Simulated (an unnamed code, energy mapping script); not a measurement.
## GdS in the rock-salt structure: exchange couplings from total energies

How strongly do the moments of GdS in the rock-salt structure couple under LDA+U (7.2 eV)? The plan is to run several orders and fit a Heisenberg model.

Method: LDA with U = 7.2 eV on Gd f, ortho-atomic projectors; plane waves, U on orthogonalised atomic orbitals unless named otherwise, collinear spin, no spin–orbit coupling, in the unnamed code.

## Step 1: The structure

Symmetry: Fm-3m, No. 225, cubic system. The conventional cell has a = 5.528 Å, b = 5.528 Å, c = 5.528 Å, α = 90.00°, β = 90.00°, γ = 90.00°. Nearest to Gd lie 6 S at 2.76 Å. Nearest to S lie 6 Gd at 2.76 Å. rocksalt prototype, lattice guessed from radii. Farther neighbours and most contacts between anions are not listed.

Structure file:

```cif
data_structure
_symmetry_space_group_name_H-M 'P 1'
_symmetry_Int_Tables_number 1
_cell_length_a 3.9089
_cell_length_b 3.9089
_cell_length_c 3.9089
_cell_angle_alpha 60.000
_cell_angle_beta 60.000
_cell_angle_gamma 60.000
_cell_volume 42.23
loop_
_atom_site_label
_atom_site_type_symbol
_atom_site_fract_x
_atom_site_fract_y
_atom_site_fract_z
_atom_site_occupancy
Gd1 Gd 0.00000 0.00000 0.00000 1
S2 S 0.50000 0.50000 0.50000 1
```

This cell was built for the study (rocksalt prototype, lattice guessed from radii), not taken from an experiment; the compound need not form in this structure.

The cell was relaxed beforehand in the unnamed code under PBEsol with U = 6 eV on Gd f, ortho-atomic projectors, from parallel moments.

The U corrects the self-interaction that lets semilocal functionals spread d and f electrons too far. Its value here is typed, not computed.

## Step 2: A run to fix the orbital filling

A corrected shell can settle in several orbital fillings. One parallel run, with an occupation width a fifth wider than the orders use, therefore is to supply the occupation matrices. All orders start from them.

input.yaml reads:

```yaml
crystal:
  lattice:
    - [0.0, 2.76397496, 2.76397496]
    - [2.76397496, 0.0, 2.76397496]
    - [2.76397496, 2.76397496, 0.0]
  atoms:
    - { symbol: Gd, position: [0.0, 0.0, 0.0], spin: 7.0 }
    - { symbol: S, position: [0.5, 0.5, 0.5] }
magnetization:
  spin_polarized: true
kpoints:
  mp_grid: { grid: [10, 10, 10] }
hamiltonian:
  xc: lda
  hubbard:
    sites: [{ species: Gd, l: f, u_eff: 7.2 }]
    projectors: ortho-atomic
scf:
  occupations: { method: fermi_dirac, width: 0.06 }
output:
  eigenvalues: true
```

Command:

```console
$ dft run input.yaml --threads 4 --pin off --max-ram 8192MiB --backend cpu --events-out ev --progress --plain --runs-dir out
```

Numbers of over 12 decimals in the logs are rounded to 6 here.

Output:

```text
Engine: dft, aarch64-unknown-linux-gnu
Pseudopotentials: kind: paw
Pseudopotential: Gd, paw, valence charge 18, recommended cutoff 420 eV (normal), Gd.paw
Pseudopotential: S, paw, valence charge 6, recommended cutoff 420 eV (normal), S.paw
Functional definition: SPW92
  exchange = slater_x
  correlation = pw_c
Crystal: 2 atoms, lattice volume = 42.231 Å³
Basis set: ecut = 420 eV, 869 PW (Γ)
Bands: 20, of which v1, the nominal top of the filled ones, is band 12 counted from 1 (11 counted from 0)
Symmetry: 48 space group operations
Space group: Fm-3m (ITA 225), of the structure as read, at distance tolerance 3.5e-5 Å
Magnetic group: BNS 225.116 (UNI 1618), of the structure as read, at distance tolerance 3.5e-5 Å
k-points: 47 of 1000
Non-local potential: Gd, projectors of the file, l = 0: 3, l = 1: 2, l = 2: 2, l = 3: 3
Non-local potential: S, projectors of the file, l = 0: 2, l = 1: 2, l = 2: 2
PAW form: soft (Blöchl's): semilocal exchange-correlation on the pseudo side does not see the compensation charge
PAW frozen core: Gd, regenerated for the run's functional, and the local potential with it (the file was generated under x = pbe(κ = 0.804, μ = 0.219515), c = pbe(β = 0.066725))
PAW frozen core: S, regenerated for the run's functional, and the local potential with it (the file was generated under x = pbe(κ = 0.804, μ = 0.219515), c = pbe(β = 0.066725))
PAW one-centre angular grid: Gd, 590 points (default); XC on 64 Gauss nodes
PAW one-centre angular grid: S, 110 points (default); XC on 64 Gauss nodes
Initial density: superposition of atomic densities (chi_scale 0.1, normalization cell, long waves kept (reshape's long-wave potential 0.00 eV rms))
Starting moments: Σ|m| = 7 μB on 1 of 2 sites
Initial wavefunctions: pseudopotential atomic-orbital guess
Functional: x = slater, c = lda
iter 1 solved again at ethr=1.08e-3 eV; its pass at ethr=3.10e-3 eV (dr2=2.60e-1 eV) is discarded
SCF iter   1: F=—  HF=-9999.775039 eV  |F-HF|=—  |Δ(HF+E_count)|=         —  Δρ=3.30e-2 (↑2.53e-2 ↓3.30e-2)  dr2=2.60e-1  dr2_m=2.50e-1  M=6.996 μB ∫|m|=7.070 μB  β_m=0.30  ethr=1.08e-3  ⟨swp⟩=1.0  Hψ=11871  notcnv=0
Mixer restart at iter 1: flushing history
preconditioner: auto → Kerker (q_TF=auto, 2.483 Å⁻¹)  [metal: Δε(μ)=0.059 eV  Ē_g=14.137 eV  σ=0.060 eV  W_gap=0.23  n_scr=14 (ndim 8)  ℏωp=26.8 eV  f_vac=0.000  D(μ)=1.61/eV (n_scr^D=14)]
spin=Collinear: Kerker preconditioning applied to the charge; magnetization (m = ρ↑ − ρ↓) channel mixes plain (no charge-response kernel on spin).
SCF iter   2: F=—  HF=-9999.889965 eV  |F-HF|=—  |Δ(HF+E_count)|=   1.15e-1  Δρ=2.96e-2 (↑1.73e-2 ↓2.96e-2)  dr2=1.24e-1  dr2_m=1.69e-1  M=7.048 μB ∫|m|=7.118 μB  β_m=0.62  ethr=1.08e-3  ⟨swp⟩=1.5  Hψ=2148  notcnv=0
[...]
SCF iter   5: F=—  HF=-10000.466091 eV  |F-HF|=—  |Δ(HF+E_count)|=   1.55e-2  Δρ=1.22e-3 (↑6.20e-4 ↓1.22e-3)  dr2=1.42e-3  dr2_m=6.98e-5  M=7.183 μB ∫|m|=7.252 μB  β_m=0.74  ethr=1.20e-5  ⟨swp⟩=2.3  Hψ=3860  notcnv=0  defer=277
SCF iter   6: F=—  HF=-10000.466137 eV  |F-HF|=—  |Δ(HF+E_count)|=   4.67e-5  Δρ=2.84e-4 (↑1.76e-4 ↓2.84e-4)  dr2=1.04e-4  dr2_m=3.44e-6  M=7.188 μB ∫|m|=7.258 μB  β_m=0.87  ethr=5.92e-6  ⟨swp⟩=2.5  Hψ=3289  notcnv=0  defer=277
SCF iter   7: F=—  HF=-10000.466129 eV  |F-HF|=—  |Δ(HF+E_count)|=   8.13e-6  Δρ=4.11e-5 (↑4.11e-5 ↓3.76e-5)  dr2=1.52e-6  dr2_m=1.12e-7  M=7.190 μB ∫|m|=7.260 μB  β_m=0.94  ethr=4.33e-7  ⟨swp⟩=2.0  Hψ=3347  notcnv=0  defer=277
SCF iter   8: F=—  HF=-10000.466130 eV  |F-HF|=—  |Δ(HF+E_count)|=   6.98e-7  Δρ=1.03e-5 (↑6.54e-6 ↓1.03e-5)  dr2=9.08e-8  dr2_m=9.42e-9  M=7.190 μB ∫|m|=7.261 μB  β_m=0.97  ethr=6.32e-9  ⟨swp⟩=2.3  Hψ=3317  notcnv=0  defer=277
SCF iter   9: F=-10000.466130 eV  HF=-10000.466130 eV  |F-HF|=3.29e-8  |Δ(HF+E_count)|=   4.73e-8  Δρ=8.24e-6 (↑2.24e-6 ↓8.24e-6)  dr2=3.13e-8  dr2_m=7.84e-9  M=7.190 μB ∫|m|=7.261 μB  ethr=3.78e-10  ⟨swp⟩=5.8  Hψ=8919  notcnv=0
SCF 1 converged in 9 iterations: F = -10000.466130 eV  dr2 = 3.13e-8
[...]
SCF converged after 9 iterations
Magnetization: 7.1900 μB (15.5950 up, 8.4050 down)
Absolute magnetization: 7.2607 μB (∫|ρ↑−ρ↓|, with the PAW one-centre terms)
Spin contamination: 0.0088 ħ² per cell (⟨S²⟩ above its minimum at these occupations)
Per-site moments (μB) at R_I (Å): [(7.034188, 1.140139671), (-0.031621, 1.140139671)]
Free energy (F): -10000.466130 eV
Harris-Foulkes:  -10000.466130 eV  (|F-HF|=3.29e-8)
Internal energy: -10000.455088 eV  (E = F + TS)
E sigma→0 (E₀):  -10000.460609 eV
Entropy (-TS):   -0.011042 eV (-5.521 meV/atom)
Fermi energy:    14.130697 eV
--- Per-component energies (eV) ---
  E_band       = -10.353252
  E_kinetic    = 518.124977
  E_local      = -2112.855296  (includes V_loc(G=0)·N_el)
  E_nonlocal   = 319.844950
  E_hartree    = 873.310915
  E_xc         = -331.707488
  E_vxc        = -345.561604  (∫ρ·V_xc dr)
  E_hubbard    = 0.152184  (on-site DFT+U / exact-exchange correction)
  E_vhub       = -24.997822  (the Hubbard potential's part of the band-sum identity)
  E_paw        = -6812.443564  (= ΣΔE_a)
  E_vpaw       = -111.520519  (= ΣTr[D̂ρ^β])
  E_aug_tail   = 0.000002  (compensation charges beyond the density's cutoff)
  E_ewald      = -2456.313999
  E_core_change = 1.432231  (= ΣΔE_core)
  E_smearing   = -0.011042  (= −TS)
  E_closure    = -0.000000  (closes the sum)
  Σ components = -10000.466130   (vs F -10000.466130, Δ=0.00e0)
--- Band table (eV; the first three rows and the last of 94) ---
  k-point 0 ↑: bands = [... 8 lower, 4.6310, 4.7200, 4.7200, 4.7200, 11.0714, 11.0714, 11.0714, 13.5627, ... 8 higher]
  k-point 1 ↑: bands = [... 8 lower, 4.6360, 4.7125, 4.7125, 4.7203, 10.4363, 10.6802, 10.6802, 13.7457, ... 8 higher]
  k-point 2 ↑: bands = [... 8 lower, 4.6499, 4.6939, 4.6939, 4.7211, 9.2625, 9.9602, 9.9602, 14.0528, ... 8 higher]
  k-point 46 ↓: bands = [... 8 lower, 14.1885, 15.8765, 16.8140, 16.8435, 16.8583, 16.8996, 16.9729, 17.1116, ... 8 higher]
Occupation matrices written to <dir>
```

It took 2.6 s on 4 threads of Arm Neoverse V1, shared host; peak memory 0.42 GiB.

This step gave:

```
final state                       : ferromagnetic
electrons in the corrected shells : 7.028 e
largest moment                    : 7.034 μB
```

## Step 3: Parallel start in cell A (4 atoms)

The parallel order is the zero of energy for this cell and mesh.

input.yaml reads:

```yaml
crystal:
  lattice:
    - [0.0, -2.76397496, -2.76397496]
    - [-2.76397496, 0.0, -2.76397496]
    - [2.76397496, 2.76397496, -5.52794992]
  atoms:
    - { symbol: Gd, position: [0.5, 0.5, 0.5], spin: 7.0 }
    - { symbol: Gd, position: [0.0, 0.0, 0.0], spin: 7.0 }
    - { symbol: S, position: [0.75, 0.75, 0.75] }
    - { symbol: S, position: [0.25, 0.25, 0.25] }
magnetization:
  spin_polarized: true
kpoints:
  mp_grid: { grid: [9, 9, 9] }
hamiltonian:
  xc: lda
  hubbard:
    sites:
      - { species: Gd, l: f, u_eff: 7.2 }
      - { site: 0, l: f, u_eff: 7.2, starting_ns: [{ spin: up, occupation_matrix: gd1_major }, { spin: down, occupation_matrix: gd1_minor }] }
      - { site: 1, l: f, u_eff: 7.2, starting_ns: [{ spin: up, occupation_matrix: gd1_major }, { spin: down, occupation_matrix: gd1_minor }] }
    projectors: ortho-atomic
    occupation_matrices:
      gd1_major:
        matrix:
          - [0.999, 0.0, 0.0, 0.0, 0.0, 0.0, 0.0]
          - [0.0, 0.999, 0.0, 0.0, 0.0, 0.0, 0.0]
          - [0.0, 0.0, 0.999, 0.0, 0.0, 0.0, 0.0]
          - [0.0, 0.0, 0.0, 0.999, 0.0, 0.0, 0.0]
          - [0.0, 0.0, 0.0, 0.0, 0.999, 0.0, 0.0]
          - [0.0, 0.0, 0.0, 0.0, 0.0, 0.999, 0.0]
          - [0.0, 0.0, 0.0, 0.0, 0.0, 0.0, 0.999]
      gd1_minor:
        matrix:
          - [0.008, 0.0, 0.0, 0.0, 0.0, 0.0, 0.0]
          - [0.0, 0.005, 0.0, 0.0, 0.0, -0.002, 0.0]
          - [0.0, 0.0, 0.005, 0.0, 0.0, 0.0, 0.002]
          - [0.0, 0.0, 0.0, 0.003, 0.0, 0.0, 0.0]
          - [0.0, 0.0, 0.0, 0.0, 0.002, 0.0, 0.0]
          - [0.0, -0.002, 0.0, 0.0, 0.0, 0.006, 0.0]
          - [0.0, 0.0, 0.002, 0.0, 0.0, 0.0, 0.006]
scf:
  occupations: { method: fermi_dirac, width: 0.05 }
output:
  eigenvalues: true
```

Output:

```text
Warning: crystal.symmetry: narrowed to the stabiliser of the occupation matrices — unitary ops 24 → 8; lowered by the specified shells (site 0, l: f), (site 1, l: f); largest admitted image defect 2.7e-15, smallest excluded 4.4e-4 — at a rounding scale rather than a splitting's, so precision (not physics) most likely lowered the group: (i) a fixed point transcribed at too few decimals — re-emit the block at full precision (to 7 decimals or more, rounded to nearest) from a symmetrised source (a converged report's `n_mat` / `n_mat_spinor`) (of a frozen-density pass: in the run whose state it reads); [rest of the remark cut]
[...]
Crystal: 4 atoms, lattice volume = 84.462 Å³
Basis set: ecut = 420 eV, 1701 PW (Γ)
Bands: 38, of which v1, the nominal top of the filled ones, is band 24 counted from 1 (23 counted from 0)
Symmetry: 8 space group operations
k-points: 205 of 729
[...]
Starting moments: Σ|m| = 14 μB on 2 of 4 sites
[...]
SCF iter   7: F=—  HF=-20000.937154 eV  |F-HF|=—  |Δ(HF+E_count)|=   4.12e-3  Δρ=2.95e-4 (↑2.95e-4 ↓1.69e-4)  dr2=8.67e-5  dr2_m=9.98e-6  M=14.357 μB ∫|m|=14.511 μB  β_m=0.30  ethr=4.16e-7  ⟨swp⟩=2.1  Hψ=27922  notcnv=0  defer=634
[...]
spin-set hold released at iteration 7 (site moments contracting): the magnetisation degrees of freedom join the quasi-Newton model from the next iteration; the mixer history was flushed
SCF iter   8: F=—  HF=-20000.939171 eV  |F-HF|=—  |Δ(HF+E_count)|=   2.02e-3  Δρ=2.42e-4 (↑2.42e-4 ↓1.69e-4)  dr2=7.28e-5  dr2_m=6.96e-6  M=14.357 μB ∫|m|=14.510 μB  β_m=0.65  ethr=1.81e-7  ⟨swp⟩=2.2  Hψ=23202  notcnv=0  defer=651
[...]
SCF iter  12: F=-20000.941282 eV  HF=-20000.941282 eV  |F-HF|=1.83e-9  |Δ(HF+E_count)|=   1.67e-7  Δρ=4.62e-6 (↑4.62e-6 ↓4.43e-6)  dr2=8.57e-8  dr2_m=3.68e-10  M=14.356 μB ∫|m|=14.507 μB  ethr=2.08e-10  ⟨swp⟩=5.0  Hψ=55239  notcnv=0
the search or the solves at the SCF's close seem to have found levels that the self-consistency loop had missed (the run counts 4). By its estimate they hold under 1e-12 electrons; where the run keeps them, the occupations were computed again with them
SCF 1 converged in 12 iterations: F = -20000.941282 eV  dr2 = 8.57e-8
[...]
SCF converged after 12 iterations
Magnetization: 14.3559 μB (31.1780 up, 16.8220 down)
Absolute magnetization: 14.5068 μB (∫|ρ↑−ρ↓|, with the PAW one-centre terms)
[...]
Per-site moments (μB) at R_I (Å): [(7.031226, 1.140140), (7.031226, 1.140139671), (-0.034379, 1.140140), (-0.034379, 1.140139671)]
Free energy (F): -20000.941282 eV
[...]
Internal energy: -20000.930814 eV  (E = F + TS)
E sigma→0 (E₀):  -20000.936048 eV
Entropy (-TS):   -0.010468 eV (-2.617 meV/atom)
Fermi energy:    14.096355 eV
[...]
--- Specified on-site occupations, and those of the state reported ---
  electrons in the specified blocks: 14.0560 specified, 14.0573 found
  site 1 (l=f) ↓: largest change of an orbital's occupation 0.0004; electrons 0.0350 specified, 0.0357 found; spectral distance 0.0006
[...]
site 1 (l=f) ↑: largest change of an orbital's occupation 0.0002; electrons 6.9930 specified, 6.9929 found; spectral distance 0.0004
[...]
--- Band table (eV; the first three rows and the last of 410) ---
  k-point 0 ↑: bands = [... 20 lower, 4.7200, 4.7201, 4.7233, 4.7890, 6.9799, 8.7523, 8.7523, 11.0723, ... 10 higher]
  k-point 1 ↑: bands = [... 20 lower, 4.7176, 4.7202, 4.7232, 4.7679, 7.0849, 8.7981, 8.7981, 10.8494, ... 10 higher]
  k-point 2 ↑: bands = [... 20 lower, 4.7109, 4.7205, 4.7207, 4.7230, 7.3795, 8.9333, 8.9333, 10.3169, ... 10 higher]
  k-point 204 ↓: bands = [... 20 lower, 16.7374, 16.7575, 16.7716, 16.8098, 16.8245, 16.8306, 16.9496, 16.9589, ... 10 higher]
Occupation matrices written to <dir>
```

Elapsed: 29 s, on 4 threads; peak memory 1.3 GiB.

Spin moment in the sphere by atom:

| atom | spin moment in the sphere (μB) |
| --- | --- |
| Gd1 | 7.03 |
| Gd2 | 7.03 |
| S3 | -0.03 |
| S4 | -0.03 |

The run ends ferromagnetic.

## Step 4: Compensated +− start in cell A (4 atoms)

This order reverses 6 of the 12 neighbours at 3.91 Å, 6 of the 6 neighbours at 5.53 Å and 12 of the 24 neighbours at 6.77 Å, counted for an average magnetic atom.

input.yaml, as its differences from that of step 3:

```diff
@@ -7,3 +7,3 @@
     - { symbol: Gd, position: [0.5, 0.5, 0.5], spin: 7.0 }
-    - { symbol: Gd, position: [0.0, 0.0, 0.0], spin: 7.0 }
+    - { symbol: Gd, position: [0.0, 0.0, 0.0], spin: -7.0 }
     - { symbol: S, position: [0.75, 0.75, 0.75] }
@@ -20,3 +20,3 @@
       - { site: 0, l: f, u_eff: 7.2, starting_ns: [{ spin: up, occupation_matrix: gd1_major }, { spin: down, occupation_matrix: gd1_minor }] }
-      - { site: 1, l: f, u_eff: 7.2, starting_ns: [{ spin: up, occupation_matrix: gd1_major }, { spin: down, occupation_matrix: gd1_minor }] }
+      - { site: 1, l: f, u_eff: 7.2, starting_ns: [{ spin: up, occupation_matrix: gd1_minor }, { spin: down, occupation_matrix: gd1_major }] }
     projectors: ortho-atomic
```

Output:

```text
[...]
Crystal: 4 atoms, lattice volume = 84.462 Å³
Basis set: ecut = 420 eV, 1701 PW (Γ)
Bands: 38, of which v1, the nominal top of the filled ones, is band 24 counted from 1 (23 counted from 0)
Symmetry: 4 space group operations
k-points: 205 of 729
[...]
Starting moments: Σ|m| = 14 μB on 2 of 4 sites
[...]
the translation (0.5, 0.5, 0.5) carries every atom to within crystal.symmetry.tolerance of an atom of its element with the starting moment reversed, but both spin channels are solved: the dense FFT box has an odd point count along it
[...]
SCF iter  12: F=-20000.975226 eV  HF=-20000.975226 eV  |F-HF|=1.55e-9  |Δ(HF+E_count)|=   1.61e-7  Δρ=3.70e-6 (↑3.70e-6 ↓3.70e-6)  dr2=5.55e-8  dr2_m=1.28e-10  M=-0.000 μB ∫|m|=14.605 μB  ethr=2.08e-10  ⟨swp⟩=6.8  Hψ=62289  notcnv=0
SCF 1 converged in 12 iterations: F = -20000.975226 eV  dr2 = 5.55e-8
[...]
SCF converged after 12 iterations
Magnetization: -0.0000 μB (24.0000 up, 24.0000 down)
Absolute magnetization: 14.6056 μB (∫|ρ↑−ρ↓|, with the PAW one-centre terms)
[...]
Per-site moments (μB) at R_I (Å): [(7.058581, 1.140140), (-7.058581, 1.140139671), (-9.812599483952752e-10, 1.140140), (-9.812591943461204e-10, 1.140139671)]
Free energy (F): -20000.975226 eV
[...]
Internal energy: -20000.959661 eV  (E = F + TS)
E sigma→0 (E₀):  -20000.967444 eV
Entropy (-TS):   -0.015566 eV (-3.891 meV/atom)
Fermi energy:    14.060142 eV
[...]
--- Specified on-site occupations, and those of the state reported ---
  electrons in the specified blocks: 14.0560 specified, 14.0643 found
[...]
--- Band table (eV; the first three rows and the last of 410) ---
  k-point 0 ↑: bands = [... 20 lower, 10.9232, 10.9287, 10.9287, 13.8428, 13.8428, 13.8503, 14.7993, 14.7993, ... 10 higher]
  k-point 1 ↑: bands = [... 20 lower, 10.7268, 10.8173, 10.8173, 13.8932, 13.9082, 13.9082, 14.9563, 14.9563, ... 10 higher]
  k-point 2 ↑: bands = [... 20 lower, 10.2422, 10.5374, 10.5374, 13.9743, 14.0860, 14.0860, 15.3796, 15.3796, ... 10 higher]
  k-point 204 ↓: bands = [... 20 lower, 9.2114, 9.3616, 9.5518, 13.5920, 14.4376, 16.2625, 16.4399, 16.6690, ... 10 higher]
Occupation matrices written to <dir>
```

Run time: 26 s. Hardware: 4 threads; peak memory 1.3 GiB; 1.7 min of CPU time.

Spin moment in the sphere by atom:

| atom | spin moment in the sphere (μB) |
| --- | --- |
| Gd1 | 7.06 |
| Gd2 | -7.06 |
| S3 | 0.00 |
| S4 | 0.00 |

The run ends antiferromagnetic, 15.70 meV a magnetic atom below the parallel order of its cell (energies taken at zero occupation width, not the printed F).

## Step 5: Run 3 (parallel; cell B, 4 atoms)

The parallel order again, as the reference for this cell.

This run holds the same structure in another cell (c 6.770 → 5.528 Å, α 73.2 → 90.0°, β 73.2 → 90.0°, γ 60.0 → 90.0°).

input.yaml, as its differences from that of step 4:

```diff
@@ -3,9 +3,9 @@
     - [0.0, -2.76397496, -2.76397496]
-    - [-2.76397496, 0.0, -2.76397496]
-    - [2.76397496, 2.76397496, -5.52794992]
+    - [0.0, 2.76397496, -2.76397496]
+    - [5.52794992, 0.0, 0.0]
   atoms:
     - { symbol: Gd, position: [0.5, 0.5, 0.5], spin: 7.0 }
-    - { symbol: Gd, position: [0.0, 0.0, 0.0], spin: -7.0 }
-    - { symbol: S, position: [0.75, 0.75, 0.75] }
-    - { symbol: S, position: [0.25, 0.25, 0.25] }
+    - { symbol: Gd, position: [0.0, 0.0, 0.0], spin: 7.0 }
+    - { symbol: S, position: [0.5, 0.5, 0.0] }
+    - { symbol: S, position: [0.0, 0.0, 0.5] }
 magnetization:
@@ -13,3 +13,3 @@
 kpoints:
-  mp_grid: { grid: [9, 9, 9] }
+  mp_grid: { grid: [8, 8, 6] }
 hamiltonian:
@@ -20,3 +20,3 @@
       - { site: 0, l: f, u_eff: 7.2, starting_ns: [{ spin: up, occupation_matrix: gd1_major }, { spin: down, occupation_matrix: gd1_minor }] }
-      - { site: 1, l: f, u_eff: 7.2, starting_ns: [{ spin: up, occupation_matrix: gd1_minor }, { spin: down, occupation_matrix: gd1_major }] }
+      - { site: 1, l: f, u_eff: 7.2, starting_ns: [{ spin: up, occupation_matrix: gd1_major }, { spin: down, occupation_matrix: gd1_minor }] }
     projectors: ortho-atomic
```

Output:

```text
[...]
Crystal: 4 atoms, lattice volume = 84.462 Å³
Basis set: ecut = 420 eV, 1675 PW (Γ)
Bands: 38, of which v1, the nominal top of the filled ones, is band 24 counted from 1 (23 counted from 0)
Symmetry: 16 space group operations
k-points: 84 of 384
[...]
Starting moments: Σ|m| = 14 μB on 2 of 4 sites
[...]
k-point 1 ↑: bands = [... 20 lower, 4.7023, 4.7151, 4.7151, 4.7151, 8.6725, 10.2282, 10.3576, 10.3576, ... 10 higher]
  k-point 2 ↑: bands = [... 20 lower, 4.6869, 4.7024, 4.7030, 4.7030, 8.2582, 9.0205, 10.3427, 10.3427, ... 10 higher]
  k-point 83 ↓: bands = [... 20 lower, 16.8191, 16.8191, 16.8535, 16.8535, 16.8535, 16.8535, 16.9013, 16.9013, ... 10 higher]
Occupation matrices written to <dir>
[key lines of the parts left out:]
SCF converged after 12 iterations
Magnetization: 14.4284 μB (31.2142 up, 16.7858 down)
Free energy (F): -20000.927668 eV
Fermi energy:    14.063220 eV
```

Wall time 12 s (4 threads); peak memory 0.72 GiB.

The run ends ferromagnetic. For each magnetic atom its energy differs from the parallel run of the first cell by 7.89 meV, an error that one common reference would have brought in.

(Continued in part 2 of 2.)

[Logs and program files are shortened in this print: banners, set-up blocks, solver, clock and traceback lines can be left out without a mark of their own.]

[Logs are printed without paths, hosts, clocks, repeated set-up lines and the standing remarks that a program may print on its own settings, such as how far it seeks lower states.]

[Hosts, paths, dates, database ids (printed as entryN), source tags and the programs' standing remarks are cut or masked in the printed files.]

[Where a cell is said to come from a database of computed structures, the database is the Materials Project.]
